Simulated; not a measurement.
# Al(111) / 4 layers Ti(0001) / Al(111): conductance against the length of the lead

Wanted: the least effort in the length of the lead that serves for the transmission of Al(111) / 4 layers Ti(0001) / Al(111).

Main program and level: unnamed code; plane-wave DFT, PBE, PAW files; ballistic transport by layer matching (Landauer), zero bias.

Report form: the programs' logs are mostly left out.

## 1. Starting point

The cell holds 11 atoms: 7 Al and 4 Ti. Cell: a = 2.862 Å, b = 2.862 Å, c = 26.314 Å, α = 90.0°, β = 90.0°, γ = 120.0°. It derives from Al and Ti. Regions: lead, 7 atoms (7 Al); films, 4 atoms (4 Ti). The structure is stacked along c, and the current runs across the ab planes.

## 2. Rung 2

This rung of a ladder sets the length of the lead to 7 layers, coarser than advised. Energies from -0.27 to 0.27 eV in steps of 0.036 eV cover the slope of the Fermi function at 300 K, so the program can form a conductance.

File input.yaml:

```yaml
crystal:
  lattice:
    - [2.862347037, 0.0, 0.0]
    - [-1.4311735185, 2.4788652485, 0.0]
    - [0.0, 0.0, 26.3144575999]
  atoms:
    - { symbol: Al, position: [0.0, 0.0, 0.0444070823] }
    - { symbol: Al, position: [0.3333333333, 0.6666666667, 0.1332212469] }
    - { symbol: Al, position: [0.6666666667, 0.3333333333, 0.2220354116] }
    - { symbol: Ti, position: [0.0, 0.0, 0.3137300998] }
    - { symbol: Ti, position: [0.3333333333, 0.6666666667, 0.4083053117] }
    - { symbol: Ti, position: [0.0, 0.0, 0.5028805236] }
    - { symbol: Ti, position: [0.3333333333, 0.6666666667, 0.5974557356] }
    - { symbol: Al, position: [0.6666666667, 0.3333333333, 0.6891504238] }
    - { symbol: Al, position: [0.0, 0.0, 0.7779645884] }
    - { symbol: Al, position: [0.3333333333, 0.6666666667, 0.8667787531] }
    - { symbol: Al, position: [0.6666666667, 0.3333333333, 0.9555929177] }
kpoints:
  mp_grid: { grid: [13, 13, 1] }
hamiltonian:
  xc: pbe
scf:
  occupations: { method: fermi_dirac, width: 0.1 }
output:
  transmission:
    leads: [[0, 1]]
    kmesh: [20, 20]
    e_range: [-0.27, 0.27]
    de: 0.036
```

The run is started by

```sh
dft run input.yaml --threads 4 --pin off --max-ram 8192MiB --backend cpu --events-out ev --progress --plain --runs-dir out
```

Run time: 23 s. Hardware: 4 threads of Arm Neoverse V1, shared host; peak memory 0.59 GiB; 84 s of CPU time.

The run finished; it serves as a test, and its numbers are not taken as the result.

## 3. Rung 3

This rung of a ladder sets the length of the lead to 10 layers.

System of this step: Al(111) / 4 layers Ti(0001) / Al(111). The cell holds 14 atoms: 10 Al and 4 Ti. Its edges and angles: a = 2.862 Å, b = 2.862 Å, c = 33.326 Å, α = 90.0°, β = 90.0°, γ = 120.0°. It derives from Al and Ti. Regions: lead, 10 atoms (10 Al); films, 4 atoms (4 Ti). The structure is stacked along c, and the current runs across the ab planes.

File input.yaml:

```yaml
crystal:
  lattice:
    - [2.862347037, 0.0, 0.0]
    - [-1.4311735185, 2.4788652485, 0.0]
    - [0.0, 0.0, 33.3257473074]
  atoms:
    - { symbol: Al, position: [0.0, 0.0, 0.0350644285] }
    - { symbol: Al, position: [0.3333333333, 0.6666666667, 0.1051932856] }
    - { symbol: Al, position: [0.6666666667, 0.3333333333, 0.1753221426] }
    - { symbol: Al, position: [0.0, 0.0, 0.2454509997] }
    - { symbol: Ti, position: [0.3333333333, 0.6666666667, 0.3178543569] }
    - { symbol: Ti, position: [0.6666666667, 0.3333333333, 0.3925322143] }
    - { symbol: Ti, position: [0.3333333333, 0.6666666667, 0.4672100716] }
    - { symbol: Ti, position: [0.6666666667, 0.3333333333, 0.541887929] }
    - { symbol: Al, position: [0.0, 0.0, 0.6142912862] }
    - { symbol: Al, position: [0.3333333333, 0.6666666667, 0.6844201433] }
    - { symbol: Al, position: [0.6666666667, 0.3333333333, 0.7545490003] }
    - { symbol: Al, position: [0.0, 0.0, 0.8246778574] }
    - { symbol: Al, position: [0.3333333333, 0.6666666667, 0.8948067144] }
    - { symbol: Al, position: [0.6666666667, 0.3333333333, 0.9649355715] }
kpoints:
  mp_grid: { grid: [13, 13, 1] }
hamiltonian:
  xc: pbe
scf:
  occupations: { method: fermi_dirac, width: 0.1 }
output:
  transmission:
    leads: [[0, 1]]
    kmesh: [20, 20]
    e_range: [-0.27, 0.27]
    de: 0.036
```

Elapsed: 28 s, on 4 threads; peak memory 0.72 GiB; 1.7 min of CPU time.

This step gave:

```
free energy                                                                : -15374.0974 eV
energy at zero smearing                                                    : -15373.9381 eV
Fermi energy                                                               : 9.387 eV
cell area                                                                  : 7.095 Å²
step of the lead's potential                                               : 3.5 meV
ballistic conductance of the lead                                          : 1.44e15 S/m²
estimated errors of the lead's conductance                                 : 0, 6.4, 1.4 % (band edges, k-mesh, distance from neutral)
lead conductance per cell                                                  : 1.321 G₀
conductance of the junction                                                : 3.25e14 S/m²
junction conductance per cell                                              : 0.2980 G₀
estimated errors of the junction's conductance                             : 0.4, 0, 16.6, 4.2, 4.1 % (energy step, band edges, k-mesh, leads' steps, distance from neutral)
area resistance that the stack adds (contact term taken off, spin by spin) : 2.380 fΩ m²
```

Per spin. Transmission, zone mean against energy, zero at the Fermi level:

```csv
energy (eV),"transmission, zone mean"
-0.270,0.339
-0.234,0.287
-0.198,0.317
-0.162,0.354
-0.126,0.365
-0.090,0.357
-0.054,0.281
-0.018,0.281
0.018,0.297
0.054,0.317
0.090,0.330
0.126,0.330
0.162,0.346
0.198,0.367
0.234,0.398
0.270,0.414
```

The lead's potential steps by 3.5 meV from period to period, small in itself. The program estimates the junction's conductance to 17 % from the k-mesh, 4.1 % from the leads' distance from neutral and 4.2 % from their steps.

## 4. Rung 4

This rung of a ladder sets the length of the lead to 13 layers.

System of this step: Al(111) / 4 layers Ti(0001) / Al(111). The cell holds 17 atoms: 13 Al and 4 Ti. Its edges and angles: a = 2.862 Å, b = 2.862 Å, c = 40.337 Å, α = 90.0°, β = 90.0°, γ = 120.0°. It derives from Al and Ti. Regions: lead, 13 atoms (13 Al); films, 4 atoms (4 Ti). The structure is stacked along c, and the current runs across the ab planes.

File input.yaml:

```yaml
crystal:
  lattice:
    - [2.862347037, 0.0, 0.0]
    - [-1.4311735185, 2.4788652485, 0.0]
    - [0.0, 0.0, 40.3370370149]
  atoms:
    - { symbol: Al, position: [0.0, 0.0, 0.0289696113] }
    - { symbol: Al, position: [0.3333333333, 0.6666666667, 0.086908834] }
    - { symbol: Al, position: [0.6666666667, 0.3333333333, 0.1448480567] }
    - { symbol: Al, position: [0.0, 0.0, 0.2027872793] }
    - { symbol: Al, position: [0.3333333333, 0.6666666667, 0.260726502] }
    - { symbol: Al, position: [0.6666666667, 0.3333333333, 0.3186657246] }
    - { symbol: Ti, position: [0.0, 0.0, 0.3784840992] }
    - { symbol: Ti, position: [0.3333333333, 0.6666666667, 0.4401816255] }
    - { symbol: Ti, position: [0.0, 0.0, 0.5018791518] }
    - { symbol: Ti, position: [0.3333333333, 0.6666666667, 0.5635766782] }
    - { symbol: Al, position: [0.6666666667, 0.3333333333, 0.6233950527] }
    - { symbol: Al, position: [0.0, 0.0, 0.6813342754] }
    - { symbol: Al, position: [0.3333333333, 0.6666666667, 0.739273498] }
    - { symbol: Al, position: [0.6666666667, 0.3333333333, 0.7972127207] }
    - { symbol: Al, position: [0.0, 0.0, 0.8551519433] }
    - { symbol: Al, position: [0.3333333333, 0.6666666667, 0.913091166] }
    - { symbol: Al, position: [0.6666666667, 0.3333333333, 0.9710303887] }
kpoints:
  mp_grid: { grid: [13, 13, 1] }
hamiltonian:
  xc: pbe
scf:
  occupations: { method: fermi_dirac, width: 0.1 }
output:
  transmission:
    leads: [[0, 1]]
    kmesh: [20, 20]
    e_range: [-0.27, 0.27]
    de: 0.036
```

Elapsed: 34 s, on 4 threads; peak memory 0.9 GiB; 2.1 min of CPU time.

This step gave:

```yaml
free_energy: -16986.6101 eV
energy_at_zero_smearing: -16986.4230 eV
fermi_energy: 9.116 eV
step_of_the_lead_s_potential: 1.6 meV
estimated_errors_of_the_lead_s_conductance: 0, 6.3, 1.7 % (band edges, k-mesh, distance from neutral)
lead_conductance_per_cell: 1.318 G₀
junction_conductance_per_cell: 0.2974 G₀
estimated_errors_of_the_junction_s_conductance: 0.2, 0, 16.5, 1.9, 5.1 % (energy step, band edges, k-mesh, leads' steps, distance from neutral)
area_resistance_that_the_stack_adds_contact_term_taken_off_spin_by_spin: 2.385 fΩ m²
```

Per spin. Table of transmission, zone mean by energy, zero at the Fermi level:

```csv
energy (eV),"transmission, zone mean"
-0.270,0.343
-0.234,0.286
-0.198,0.313
-0.162,0.350
-0.126,0.364
-0.090,0.362
-0.054,0.278
-0.018,0.281
0.018,0.295
0.054,0.311
0.090,0.320
0.126,0.349
0.162,0.342
0.198,0.369
0.234,0.393
0.270,0.408
```

The conductance of the junction is 3.2e14 S/m², 0.22 % under the 3.3e14 S/m² of the last finished run, within the error estimates, leads' steps apart, of 17 and 16 %.

## 5. Rung 5

This rung of a ladder sets the length of the lead to 16 layers.

System of this step: Al(111) / 4 layers Ti(0001) / Al(111). The cell holds 20 atoms: 16 Al and 4 Ti. Its edges and angles: a = 2.862 Å, b = 2.862 Å, c = 47.348 Å, α = 90.0°, β = 90.0°, γ = 120.0°. It derives from Al and Ti. Regions: lead, 16 atoms (16 Al); films, 4 atoms (4 Ti). The structure is stacked along c, and the current runs across the ab planes.

File input.yaml:

```yaml
crystal:
  lattice:
    - [2.862347037, 0.0, 0.0]
    - [-1.4311735185, 2.4788652485, 0.0]
    - [0.0, 0.0, 47.3483267224]
  atoms:
    - { symbol: Al, position: [0.0, 0.0, 0.0246798222] }
    - { symbol: Al, position: [0.3333333333, 0.6666666667, 0.0740394666] }
    - { symbol: Al, position: [0.6666666667, 0.3333333333, 0.123399111] }
    - { symbol: Al, position: [0.0, 0.0, 0.1727587553] }
    - { symbol: Al, position: [0.3333333333, 0.6666666667, 0.2221183997] }
    - { symbol: Al, position: [0.6666666667, 0.3333333333, 0.2714780441] }
    - { symbol: Al, position: [0.0, 0.0, 0.3208376885] }
    - { symbol: Al, position: [0.3333333333, 0.6666666667, 0.3701973329] }
    - { symbol: Ti, position: [0.6666666667, 0.3333333333, 0.4211578663] }
    - { symbol: Ti, position: [0.0, 0.0, 0.4737192888] }
    - { symbol: Ti, position: [0.6666666667, 0.3333333333, 0.5262807112] }
    - { symbol: Ti, position: [0.0, 0.0, 0.5788421337] }
    - { symbol: Al, position: [0.3333333333, 0.6666666667, 0.6298026671] }
    - { symbol: Al, position: [0.6666666667, 0.3333333333, 0.6791623115] }
    - { symbol: Al, position: [0.0, 0.0, 0.7285219559] }
    - { symbol: Al, position: [0.3333333333, 0.6666666667, 0.7778816003] }
    - { symbol: Al, position: [0.6666666667, 0.3333333333, 0.8272412447] }
    - { symbol: Al, position: [0.0, 0.0, 0.876600889] }
    - { symbol: Al, position: [0.3333333333, 0.6666666667, 0.9259605334] }
    - { symbol: Al, position: [0.6666666667, 0.3333333333, 0.9753201778] }
kpoints:
  mp_grid: { grid: [13, 13, 1] }
hamiltonian:
  xc: pbe
scf:
  occupations: { method: fermi_dirac, width: 0.1 }
output:
  transmission:
    leads: [[0, 1]]
    kmesh: [20, 20]
    e_range: [-0.27, 0.27]
    de: 0.036
```

The job ended after 38 s (4 threads; peak memory 1 GiB; 2.4 min of CPU time).

This step gave:

| Quantity | Value |
| --- | --- |
| free energy | -18599.1318 eV |
| energy at zero smearing | -18598.9234 eV |
| Fermi energy | 8.935 eV |
| step of the lead's potential | 1.3 meV |
| estimated errors of the lead's conductance | 0, 6.3, 1.6 % (band edges, k-mesh, distance from neutral) |
| estimated errors of the junction's conductance | 0.2, 0, 16.4, 1.5, 5.6 % (energy step, band edges, k-mesh, leads' steps, distance from neutral) |
| area resistance that the stack adds (contact term taken off, spin by spin) | 2.384 fΩ m² |

Per spin. Table of transmission, zone mean by energy, zero at the Fermi level:

```csv
energy (eV),"transmission, zone mean"
-0.270,0.341
-0.234,0.290
-0.198,0.317
-0.162,0.353
-0.126,0.366
-0.090,0.356
-0.054,0.282
-0.018,0.280
0.018,0.295
0.054,0.318
0.090,0.332
0.126,0.325
0.162,0.351
0.198,0.367
0.234,0.395
0.270,0.420
```

The conductance of the junction is 3.2e14 S/m², 0.031 % over the 3.2e14 S/m² of the last finished run, within the error estimates, leads' steps apart, of 16 and 16 %.

## 6. Cost and result by level

Times are for 4 threads of Arm Neoverse V1, shared host. Results by setting:

```csv
no.,rung (layers),conductance of the junction (S/m²),"area resistance that the stack adds (contact term taken off, spin by spin) (fΩ m²)",time,memory (GiB)
1,10,3.25e14,2.380,28 s,0.72
2,13,3.25e14,2.385,34 s,0.90
3,16,3.25e14,2.384,38 s,1.0
```

The runs together. Table of transmission, zone mean by energy, zero at the Fermi level:

```csv
energy (eV),10,13,16
-0.270,0.339,0.343,0.341
-0.234,0.287,0.286,0.290
-0.198,0.317,0.313,0.317
-0.162,0.354,0.350,0.353
-0.126,0.365,0.364,0.366
-0.090,0.357,0.362,0.356
-0.054,0.281,0.278,0.282
-0.018,0.281,0.281,0.280
0.018,0.297,0.295,0.295
0.054,0.317,0.311,0.318
0.090,0.330,0.320,0.332
0.126,0.330,0.349,0.325
0.162,0.346,0.342,0.351
0.198,0.367,0.369,0.367
0.234,0.398,0.393,0.395
0.270,0.414,0.408,0.420
```

## 7. Outcome

| Property | Result |
| --- | --- |
| conductance, length of the lead 10 | 0.3254×10¹⁵ S/m² |
| conductance, length of the lead 13 | 0.3247×10¹⁵ S/m² |
| conductance, length of the lead 16 | 0.3248×10¹⁵ S/m² |

In words: Over the ladder the conductance spans 0.25 %. Distance from the last rung (16, 38 s): 7: 0.22 % in 23 s; 10: 0.18 % in 28 s; 13: 0.031 % in 34 s. From 7 on, every rung lies within 2 % of the last, at 61 % of its time. That rung is coarser than advised, so other results of it aren't to be trusted. The area resistance, a difference of two terms and so more sensitive, spans 2.38 to 2.38 fΩ m² over the rungs at advised settings. The last rung is a reference, not a proven limit, and errors from the settings that all rungs share don't show in this ladder. Among the rungs at advised settings, the program's error estimate for the conductance, leads' steps apart, is near 17 %. Ti(0001) is compressed by 3.0 % in plane to fit Al(111), at its own atomic volume.

[Logs are printed without paths, hosts, clocks, repeated set-up lines and the standing remarks that a program may print on its own settings, such as how far it seeks lower states.]

[Hosts, paths, dates, database ids (printed as entryN), source tags and the programs' standing remarks are cut or masked in the printed files.]
